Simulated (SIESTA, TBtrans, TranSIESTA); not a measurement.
# Green-function transport: 11 atomic layers of GaAs(001), As-terminated, between Ag(100) leads (relaxed at zero bias, lead layers held), part 3 of 5

Aim: how much does the transmission of 11 atomic layers of GaAs(001), As-terminated, between Ag(100) leads (relaxed at zero bias, lead layers held) hang on the level of theory, and what does each level cost? The current runs along the third cell vector; the first and last atoms are layers of the leads.

SIESTA 5.4.2, TranSIESTA 5.4.2 and TBtrans 5.4.2; PBE, numerical atomic orbitals (DZP), PseudoDojo norm-conserving files converted to PSML; other levels are named step by step (the session's first sound run).

So far. Step 3 (The electrode): SIESTA lists orbital radii in bohr. The longest on the lead's atoms, 6.90 bohr, is 3.65 Å, so two such orbitals overlap up to 7.30 Å; the nearest atoms of layers two apart are 10.58 Å apart. The projectors of the pseudopotentials let the Hamiltonian reach a little farther than the overlap. Step 4 (Self-consistent junction, 0 V): The open region is not held to a fixed charge; it ends 0.0071 electron over neutrality, which is small.

### Step 5. Transmission at zero bias

This step: PBE, numerical atomic orbitals (DZP), PseudoDojo norm-conserving files converted to PSML; open system by non-equilibrium Green functions (TBtrans 5.4.2).

T(E) comes from the Green function of the saved Hamiltonian with both leads attached, energy by energy.

Input file TBT.fdf:

```
TS.Voltage 0 eV
%block TBT.k
  12 0 0 0.0
  0 12 0 0.0
  0 0 1 0.0
%endblock TBT.k
%block TBT.Contour.line
  from -0.62 eV to 0.62 eV
  delta 0.04 eV
  method mid-rule
%endblock TBT.Contour.line
TBT.T.Bulk true
TBT.DOS.Gf true
TBT.T.Eig 0
TBT.Elecs.Eta 0.0001 eV
%include DEV.fdf
```

On the command line:

```sh
OMP_NUM_THREADS=1 mpirun -n 4 tbtrans TBT.fdf > dzp.tbt0.out
```

What it wrote:

```text
[set-up: chosen lines alone; mixer, timer, moment and ruler lines and repeats of a warning are left out throughout]
                           *  WELCOME TO TBtrans  *
reinit: Reading from file TBT.fdf
reinit: System Label: DEV
tbt: Number of transport k-points = 74
tbt: Electronic temperature (reference)             =  300.0000 K
tbt: No applied bias
tbt:           >> Electrodes <<
tbt: >> Left
tbt:   Chemical shift                               =    0.000000 eV
tbt:   Electronic temperature                       =  300.000000 K
tbt:   Electrode self-energy imaginary Eta          =  0.1000E-03 eV
tbt: >> Right
tbt:   Chemical shift                               =    0.000000 eV
tbt:   Electronic temperature                       =  300.000000 K
tbt:   Electrode self-energy imaginary Eta          =  0.1000E-03 eV
ts:              >> TBtrans contour <<
 Left principal cell is perfect!
 Right principal cell is perfect!
Region (21): [A]-device
  [ 9 -- 29 ]
  [ 1 -- 8 ]
  [ 9 -- 14 ]
  [ 30 -- 37 ]
  [ 23 -- 29 ]
Region (4): [TRI] device region
tbt: [memory] sum of electrode and sparse: 14.516 MB
tbt: Estimated file size of DEV.TBT.nc: 6.091 MB
[...]
Currents (ensure entire Fermi function window):
Left -> Right, V [V] / I [A]:  0.00000     V /  0.00000     A
Left -> Right, V [V] / P [W]:  0.00000     V /  0.00000     W
```

Run time: 3.4 min. Hardware: 4 MPI ranks of Arm Neoverse V2, shared host; peak memory 0.24 GiB.

This step gave:

```yaml
transmission_at_the_fermi_level: 0.05976
open_channels_of_the_lead: 1.840
conductance: 0.04650 G₀
conductance_per_area: 2.09e13 S/m²
```

One spin. Transmission against energy, zero at the Fermi level:

```
energy (eV)  transmission
     -0.600        0.0507
     -0.560        0.0475
     -0.520        0.0443
     -0.480        0.0444
     -0.440        0.0738
     -0.400        0.0713
     -0.360        0.0545
     -0.320        0.0438
     -0.280        0.0387
     -0.240        0.0361
     -0.200        0.0351
     -0.160        0.0357
     -0.120        0.0386
     -0.080        0.0398
     -0.040        0.0405
      0.000        0.0598
      0.040        0.0382
      0.080        0.0372
      0.120        0.0755
      0.160        0.0413
      0.200        0.0415
      0.240        0.0696
      0.280        0.0458
      0.320        0.0560
      0.360        0.0611
      0.400        0.0557
      0.440        0.0592
      0.480        0.0633
      0.520        0.0679
      0.560        0.0729
      0.600        0.0782
```

At the mean Fermi level; k in fractions of b1, b2. Transmission by k, the first 40 of 74 rows:

```
      k1       k2    weight         t
 -0.4167        0   0.01389    0.1895
 -0.3333        0   0.01389    0.1537
   -0.25        0   0.01389    0.1419
 -0.1667        0   0.01389   0.05303
-0.08333        0   0.01389    0.1927
       0        0  0.006944    0.9983
     0.5        0  0.006944    0.2454
 -0.4167  0.08333   0.01389    0.0248
 -0.3333  0.08333   0.01389   0.02401
   -0.25  0.08333   0.01389   0.02166
 -0.1667  0.08333   0.01389  0.006901
-0.08333  0.08333   0.01389    0.7974
       0  0.08333   0.01389    0.1953
 0.08333  0.08333   0.01389    0.7974
  0.1667  0.08333   0.01389  0.006901
    0.25  0.08333   0.01389   0.02166
  0.3333  0.08333   0.01389   0.02401
  0.4167  0.08333   0.01389    0.0248
     0.5  0.08333   0.01389   0.02769
 -0.4167   0.1667   0.01389   4.28e-4
 -0.3333   0.1667   0.01389  0.001118
   -0.25   0.1667   0.01389  0.001765
 -0.1667   0.1667   0.01389  0.001056
-0.08333   0.1667   0.01389   0.06414
       0   0.1667   0.01389   0.05298
 0.08333   0.1667   0.01389   0.06414
  0.1667   0.1667   0.01389  0.001056
    0.25   0.1667   0.01389  0.001765
  0.3333   0.1667   0.01389  0.001118
  0.4167   0.1667   0.01389   4.28e-4
     0.5   0.1667   0.01389   6.43e-6
 -0.4167     0.25   0.01389   3.12e-4
 -0.3333     0.25   0.01389   2.14e-4
   -0.25     0.25   0.01389   5.79e-6
 -0.1667     0.25   0.01389  0.001752
-0.08333     0.25   0.01389   0.02147
       0     0.25   0.01389    0.1422
 0.08333     0.25   0.01389   0.02147
  0.1667     0.25   0.01389  0.001752
    0.25     0.25   0.01389   5.79e-6
```

Mulliken DOS an atom, one spin over height of the atomic layer and energy from the Fermi level.

Ten even steps from '0' (0.01 states/eV) to '9' (1.33 states/eV), each cell a mean:
```
0000000000000000
0000000000000000
0000000000000000
0000000000000000
0020000000003111
0130000000002101
0161000000016100
0010000000001000
0140000000004100
0120000000002000
1271100000219210
1271100000219210
0010000000001000
0010000000001000
0020000000002000
0010000000001000
0010000000001000
0010000000001000
0110000000001111
0010000000001000
0010000000001000
0010000000001000
```
Columns: height of the atomic layer (Å) from 9.33 to 33.2 (not evenly spaced); rows upwards: energy from the Fermi level (eV) from -0.6 to 0.6.

One spin. The open channels of the lead by energy, zero at the Fermi level:

```
energy (eV)  open channels of the lead
     -0.600                       1.67
     -0.560                       1.70
     -0.520                       1.70
     -0.480                       1.76
     -0.440                       1.76
     -0.400                       1.76
     -0.360                       1.81
     -0.320                       1.81
     -0.280                       1.78
     -0.240                       1.78
     -0.200                       1.84
     -0.160                       1.84
     -0.120                       1.84
     -0.080                       1.84
     -0.040                       1.84
      0.000                       1.84
      0.040                       1.84
      0.080                       1.84
      0.120                       1.78
      0.160                       1.78
      0.200                       1.81
      0.240                       1.87
      0.280                       1.92
      0.320                       1.92
      0.360                       1.98
      0.400                       1.98
      0.440                       1.87
      0.480                       1.87
      0.520                       1.92
      0.560                       1.92
      0.600                       1.92
```

One spin; device region. The density of states, device by energy, zero at the Fermi level; read off at these points:

```
energy (eV)  density of states, device (states/eV)
     -0.600                                   1.78
     -0.560                                   1.90
     -0.520                                   2.08
     -0.480                                   2.34
     -0.440                                   2.68
     -0.400                                   2.42
     -0.360                                   2.25
     -0.320                                   2.36
     -0.280                                   2.08
     -0.240                                   2.17
     -0.200                                   2.32
     -0.160                                   2.09
     -0.120                                   1.89
     -0.080                                   1.78
     -0.040                                   1.75
      0.000                                   14.1
      0.040                                   1.71
      0.080                                   1.65
      0.120                                   4.87
      0.160                                   1.58
      0.200                                   1.58
      0.240                                   5.64
      0.280                                   1.70
      0.320                                   3.42
      0.360                                   2.97
      0.400                                   1.76
      0.440                                   1.58
      0.480                                   1.57
      0.520                                   1.64
      0.560                                   1.67
      0.600                                   1.69
```

The conductance is 0.0465 G0. That is a thermal mean; T at the Fermi level itself gives 0.0598 G0, and T(E) is not smooth near it. By hand: With G0 = 2e²/h = 77.48 µS, G = 0.0465 × 77.48 µS = 3.60 µS, a resistance of 278 kΩ a cell. Per area that is a resistance of 0.0478 Ω µm². The largest transmission lies at normal incidence, 1.00.

### Step 6. The junction at zero bias, case periodic cell

This step: PBE, numerical atomic orbitals (DZP), PseudoDojo norm-conserving files converted to PSML; periodic run of the junction (SIESTA 5.4.2).

Changed here: periodic cell. A periodic run needs no contour and no self-energies in its cycle; at zero bias it agrees with the open one where the leads screen well.

Input file DEV.fdf:

```
SystemLabel DEV
NumberOfAtoms 37
NumberOfSpecies 3
%block ChemicalSpeciesLabel
  1 47 Ag
  2 33 As
  3 31 Ga
%endblock ChemicalSpeciesLabel
LatticeConstant 1.0 Ang
%block LatticeVectors
  4.150000 0.000000 0.000000
  0.000000 4.150000 0.000000
  0.000000 0.000000 42.524538
%endblock LatticeVectors
AtomicCoordinatesFormat Ang
%block AtomicCoordinatesAndAtomicSpecies
  0.000000 0.000000 1.037500 1
  2.075000 2.075000 1.037500 1
  2.075000 0.000000 3.112500 1
  0.000000 2.075000 3.112500 1
  0.000000 0.000000 5.187500 1
  2.075000 2.075000 5.187500 1
  2.075000 0.000000 7.262500 1
  0.000000 2.075000 7.262500 1
  0.000000 -0.000000 9.334574 1
  2.075000 2.075000 9.318610 1
  2.075000 -0.000000 11.266543 1
  0.000000 2.075000 11.495052 1
  0.000000 0.000000 13.175236 2
  2.075000 0.000000 14.620611 3
  2.075000 2.075000 16.022127 2
  0.000000 2.075000 17.418310 3
  -0.000000 0.000000 18.820150 2
  2.075000 -0.000000 20.224841 3
  2.075000 2.075000 21.629666 2
  0.000000 2.075000 23.031420 3
  -0.000000 -0.000000 24.427519 2
  2.075000 0.000000 25.828721 3
  2.075000 2.075000 27.274436 2
  2.075000 0.000000 29.183860 1
  0.000000 2.075000 28.955080 1
  0.000000 0.000000 31.132992 1
  2.075000 2.075000 31.115970 1
  2.075000 -0.000000 33.194637 1
  0.000000 2.075000 33.194649 1
  0.000000 0.000000 35.262038 1
  2.075000 2.075000 35.262038 1
  2.075000 0.000000 37.337038 1
  0.000000 2.075000 37.337038 1
  0.000000 0.000000 39.412038 1
  2.075000 2.075000 39.412038 1
  2.075000 0.000000 41.487038 1
  0.000000 2.075000 41.487038 1
%endblock AtomicCoordinatesAndAtomicSpecies
XC.Functional GGA
XC.Authors PBE
PAO.BasisSize DZP
PAO.EnergyShift 0.01 Ry
PAO.SplitNorm 0.15
Mesh.Cutoff 300 Ry
ElectronicTemperature 300 K
Spin non-polarized
MaxSCFIterations 200
SCF.MustConverge true
SCF.DM.Tolerance 0.0001
SCF.H.Tolerance 0.001 eV
SCF.Mixer.Method Pulay
SCF.Mixer.Weight 0.05
SCF.Mixer.History 10
WriteMullikenPop 1
%block kgrid.MonkhorstPack
  6 0 0 0.0
  0 6 0 0.0
  0 0 2 0.0
%endblock kgrid.MonkhorstPack
%block TS.Elecs
  Left
  Right
%endblock TS.Elecs
%block TS.Elec.Left
  HS ELEC.TSHS
  DM-init bulk
  chemical-potential Left
  semi-inf-direction -A3
  electrode-position 1
  bulk true
  Eta 0.0001 eV
  Out-of-core true
  tbt.Out-of-core false
%endblock TS.Elec.Left
%block TS.Elec.Right
  HS ELEC.TSHS
  DM-init bulk
  chemical-potential Right
  semi-inf-direction +A3
  electrode-position end -1
  bulk true
  Eta 0.0001 eV
  Out-of-core true
  tbt.Out-of-core false
%endblock TS.Elec.Right
%block TS.ChemPots
  Left
  Right
%endblock TS.ChemPots
%block TS.ChemPot.Left
  mu V/2
  contour.eq
    begin
      C-Left
      T-Left
    end
%endblock TS.ChemPot.Left
%block TS.Contour.C-Left
  part circle
  from -110.0 eV + V/2 to -10 kT + V/2
  points 40
  method g-legendre
%endblock TS.Contour.C-Left
%block TS.Contour.T-Left
  part tail
  from prev to inf
  points 10
  method g-fermi
%endblock TS.Contour.T-Left
%block TS.ChemPot.Right
  mu -V/2
  contour.eq
    begin
      C-Right
      T-Right
    end
%endblock TS.ChemPot.Right
%block TS.Contour.C-Right
  part circle
  from -110.0 eV - V/2 to -10 kT - V/2
  points 40
  method g-legendre
%endblock TS.Contour.C-Right
%block TS.Contour.T-Right
  part tail
  from prev to inf
  points 10
  method g-fermi
%endblock TS.Contour.T-Right
TS.Elecs.Neglect.Principal true
TS.Contours.Eq.Pole 2.5 eV
%block TS.Contours.nEq
  neq
%endblock TS.Contours.nEq
%block TS.Contour.nEq.neq
  part line
  from -|V|/2 - 5 kT to |V|/2 + 5 kT
  delta 0.02 eV
  method mid-rule
%endblock TS.Contour.nEq.neq
Diag.ParallelOverK true
SaveElectrostaticPotential true
DM.UseSaveDM true
SolutionMethod diagon
TS.HS.Save true
```

On the command line:

```sh
OMP_NUM_THREADS=1 mpirun -n 4 siesta DEV.fdf > periodic.scf0.out
```

What it wrote:

```text
[...]
initatomlists: Number of atoms, orbitals, and projectors:     37   692   666
siesta: k-grid: Number of k-points = 46
Attempting to read DM from file... Failed...
InitMesh: MESH = 48 x 48 x 450 = 1036800
[...]
iscf     Eharris(eV)        E_KS(eV)     FreeEng(eV)     dDmax    Ef(eV) dHmax(eV)
[...]
scf:   26  -137357.412095  -137357.412093  -137357.432818  0.000212 -2.745723  0.001680
   scf:   27  -137357.412094  -137357.412093  -137357.432819  0.000123 -2.745827  0.001659
   scf:   28  -137357.412094  -137357.412094  -137357.432819  0.000062 -2.745863  0.001227
   scf:   29  -137357.412093  -137357.412093  -137357.432819  0.000089 -2.745886  0.000605
[...]
SCF Convergence by DM+H criterion
max |DM_out - DM_in|         :     0.0000887601
max |H_out - H_in|      (eV) :     0.0006051204
SCF cycle converged after 29 iterations
siesta:         Total = -137357.412093
siesta:         Fermi =      -2.745886
Job completed
```

It took 7.9 min on 4 MPI ranks; peak memory 1.6 GiB.

Counted from each run's Fermi level, the end layer's on-site energies lie 0.012 eV from those of the bulk electrode, a small step on average.

### Step 7. T(E) at 0 V, case periodic cell

This step: PBE, numerical atomic orbitals (DZP), PseudoDojo norm-conserving files converted to PSML; Hamiltonian of the periodic cell between leads' self-energies (TBtrans 5.4.2).

TBT.fdf, as its differences from that of step 5:

```diff
@@ -1,2 +1,3 @@
 TS.Voltage 0 eV
+TBT.HS DEV.TSHS
 %block TBT.k
```

On the command line:

```sh
OMP_NUM_THREADS=1 mpirun -n 4 tbtrans TBT.fdf > periodic.tbt0.out
```

What it wrote:

```text
[set-up: chosen lines alone; mixer, timer, moment and ruler lines and repeats of a warning are left out throughout]
                           *  WELCOME TO TBtrans  *
reinit: Reading from file TBT.fdf
reinit: System Label: DEV
tbt: Number of transport k-points = 74
tbt: Electronic temperature (reference)             =  300.0000 K
tbt: No applied bias
tbt:           >> Electrodes <<
tbt: >> Left
tbt:   Chemical shift                               =    0.000000 eV
tbt:   Electronic temperature                       =  300.000000 K
[...]
tbt:   Electronic temperature                       =  300.000000 K
tbt:   Electrode self-energy imaginary Eta          =  0.1000E-03 eV
ts:              >> TBtrans contour <<
 Left principal cell is perfect!
 Right principal cell is perfect!
Region (21): [A]-device
  [ 9 -- 29 ]
  [ 1 -- 8 ]
  [ 9 -- 14 ]
  [ 30 -- 37 ]
  [ 23 -- 29 ]
Region (4): [TRI] device region
tbt: [memory] sum of electrode and sparse: 14.516 MB
tbt: Estimated file size of DEV.TBT.nc: 6.091 MB
[...]
Currents (ensure entire Fermi function window):
Left -> Right, V [V] / I [A]:  0.00000     V /  0.00000     A
Left -> Right, V [V] / P [W]:  0.00000     V /  0.00000     W
```

The job ended after 3.4 min (4 MPI ranks; peak memory 0.24 GiB).

One spin. The transmission by energy, zero at the Fermi level:

```
energy (eV)  transmission
     -0.600        0.0520
     -0.560        0.0483
     -0.520        0.0452
     -0.480        0.0440
     -0.440        0.0660
     -0.400        0.0730
     -0.360        0.0572
     -0.320        0.0453
     -0.280        0.0397
     -0.240        0.0367
     -0.200        0.0357
     -0.160        0.0357
     -0.120        0.0384
     -0.080        0.0401
     -0.040        0.0407
      0.000        0.0503
      0.040        0.0394
      0.080        0.0375
      0.120        0.0456
      0.160        0.0418
      0.200        0.0414
      0.240        0.0464
      0.280        0.0458
      0.320        0.0473
      0.360        0.0547
      0.400        0.0553
      0.440        0.0585
      0.480        0.0625
      0.520        0.0670
      0.560        0.0719
      0.600        0.0772
```

The conductance is 0.0434 G0, 6.6 % under that of the case PBE, DZP. That is a thermal mean; T at the Fermi level itself gives 0.0503 G0, and T(E) is not smooth near it. Per area that is a resistance of 0.0512 Ω µm².

### Step 8. Self-consistent junction, 0 V, case basis SZP, periodic cell

This step: PBE, numerical atomic orbitals (SZP), PseudoDojo norm-conserving files converted to PSML; periodic run of the junction (SIESTA 5.4.2).

Changed here: basis SZP, periodic cell. A smaller basis is cheaper as a rule and a larger one more complete; the conductance shows what that is worth. The electrode was run again at this level first.

DEV.fdf, as its differences from that of step 6:

```diff
@@ -56,3 +56,3 @@
 XC.Authors PBE
-PAO.BasisSize DZP
+PAO.BasisSize SZP
 PAO.EnergyShift 0.01 Ry
```

On the command line:

```sh
OMP_NUM_THREADS=1 mpirun -n 4 siesta DEV.fdf > szp.scf0.out
```

What it wrote:

```text
[...]
initatomlists: Number of atoms, orbitals, and projectors:     37   492   666
siesta: k-grid: Number of k-points = 46
Attempting to read DM from file... Failed...
InitMesh: MESH = 48 x 48 x 450 = 1036800
[...]
iscf     Eharris(eV)        E_KS(eV)     FreeEng(eV)     dDmax    Ef(eV) dHmax(eV)
[...]
scf:   25  -137348.337157  -137348.337155  -137348.358366  0.000027 -2.787592  0.002235
   scf:   26  -137348.337157  -137348.337156  -137348.358367  0.000032 -2.787669  0.001812
   scf:   27  -137348.337159  -137348.337158  -137348.358367  0.000031 -2.787694  0.001379
   scf:   28  -137348.337161  -137348.337160  -137348.358368  0.000054 -2.787736  0.000946
[...]
SCF Convergence by DM+H criterion
max |DM_out - DM_in|         :     0.0000540350
max |H_out - H_in|      (eV) :     0.0009463427
SCF cycle converged after 28 iterations
siesta:         Total = -137348.337160
siesta:         Fermi =      -2.787736
Job completed
```

Wall time 3.2 min (4 MPI ranks); peak memory 1.4 GiB.

Counted from each run's Fermi level, the end layer's on-site energies lie 0.0085 eV from those of the bulk electrode, a small step on average. The largest force on an atom between the electrode layers is 0.37 eV/Å.

(Part 3 of 5 ends here.)

[Logs are printed without paths, hosts, clocks, repeated set-up lines and the standing remarks that a program may print on its own settings, such as how far it seeks lower states.]

[Hosts, paths, dates, database ids (printed as entryN), source tags and the programs' standing remarks are cut or masked in the printed files.]

[The hand estimate by Mott's formula is printed only where it lies within 25 % of the full integral.]
